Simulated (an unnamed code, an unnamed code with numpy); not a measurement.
## In3Ga5As8 (alloy, x = 0.625, one random ordering in a cell of 16 atoms, cell built by hand): Seebeck coefficient, 300 K against p-type doping, fitted and tested on a withheld row

The structure was built from a prototype and need not be the compound's stable phase.

System: In3Ga5As8 (alloy, x = 0.625, one random ordering in a cell of 16 atoms, cell built by hand), 5 Ga, 3 In and 8 As in the cell, space group I-4m2. Cell as run: a = 8.259, b = 8.259, c = 8.259 Å, angles 120.2, 120.2, 89.7°, 16 atoms.

Method: DFT r2SCAN, scalar-relativistic, plane waves, PAW; PAW set soft_1 (unnamed code). Settings shared by all rows: cutoff 500 eV. At 300 K and 1e18 cm⁻³ the holes give a Lorenz number of 2.26e-8 V²/K², against 1.86e-8 for one parabolic band: non-parabolic or further bands raise it, and so does an edge that the interpolation resolves poorly, so the value is rough. Semilocal functionals usually give gaps that are too small, and light masses that are too light along with them. Spin–orbit coupling is left out, which can shift and split bands of the heavier elements.

Boltzmann transport in rigid bands with a constant relaxation time, without phonon drag. Mean of the diagonal.

The table, with one value held back:

```
p-type doping (cm⁻³)  Seebeck coefficient, 300 K (μV/K)
            1.000e17                              707.4
            1.000e18                              520.2
            3.000e18                              426.7
            1.000e19                              326.6
            3.000e19                                  ?
            1.000e20                              155.2
            3.000e20                               86.6
            1.000e21                               40.3
```

Q: Choose a law, fit it, and give the withheld Seebeck coefficient, 300 K (p-type doping = 3.000e19 cm⁻³).

**Law.** For a non-degenerate semiconductor the Seebeck coefficient moves by (k/e) ln 10 = 198 μV/K for each decade of carriers, a straight line in log10 n. Only rows with |S| over 200 μV/K (a picked bound, near the onset of degeneracy) and past any maximum of |S| are used. In symbols, S = c0 + c1 log10 n, with Seebeck coefficient, 300 K in μV/K.

**Fit.** Least squares on 4 rows: the means are 18.1193 for log10 n and 495.225 for the value; the sums about the means are Sxx = 2.17065 and Sxy = -413.486. So c1 = Sxy/Sxx = -190.49 and c0 = 495.225 − c1 × 18.1193 = 3946.76.

| p-type doping (cm⁻³) | log10 n | computed | fit | computed − fit |
| --- | --- | --- | --- | --- |
| 1.000e17 | 17 | 707.4 | 708.43 | -1.03 |
| 1.000e18 | 18 | 520.2 | 517.94 | 2.26 |
| 3.000e18 | 18.477 | 426.7 | 427.08 | -0.38 |
| 1.000e19 | 19 | 326.6 | 327.45 | -0.85 |

The slope is -190 μV/K a decade, 96 % of the non-degenerate 198.

**Prediction.** At p-type doping = 3.000e19 cm⁻³, log10 n = 19.477, so the law predicts 236.59 μV/K. The computed value is 240.5 μV/K, 3.91 above the prediction (1.7 % of it). The row lies beyond the fitted rows, so this is an extrapolation. The miss is 3 times the rms residual of the fit, 1.33.

Measured cost of this study's runs, whether or not they are used above (unnamed code, r2SCAN, In3Ga5As8, 16 atoms, cutoff 500 eV), all on 4 threads of Intel Xeon at 2.50GHz (Skylake/Cascade Lake), shared host:

| run | k-mesh | dense mesh | runs | wall time |
| --- | --- | --- | --- | --- |
| SCF | 4×4×4 | – | 1 | 1.8 min |
| cell relaxation | 4×4×4 | – | 1 | 8.3 min |
| cell relaxation | 6×6×6 | – | 2 | 10 to 12 min each |
| SCF, dense-mesh levels and bands, from a saved state | 6×6×6 | 8×8×8 | 1 | 9.1 min |
| SCF and states at listed k-points, from a saved state | 6×6×6 | – | 1 | 9.5 min |

Each time is that of one step. Some steps read the files of earlier runs, which need not all be listed here.

[Launcher and loader lines and one remark on files are left out of these logs.]

[Logs are printed without paths, hosts, clocks, repeated set-up lines and the standing remarks that a program may print on its own settings, such as how far it seeks lower states.]

[Hosts, paths, dates, database ids (printed as entryN), source tags and the programs' standing remarks are cut or masked in the printed files.]
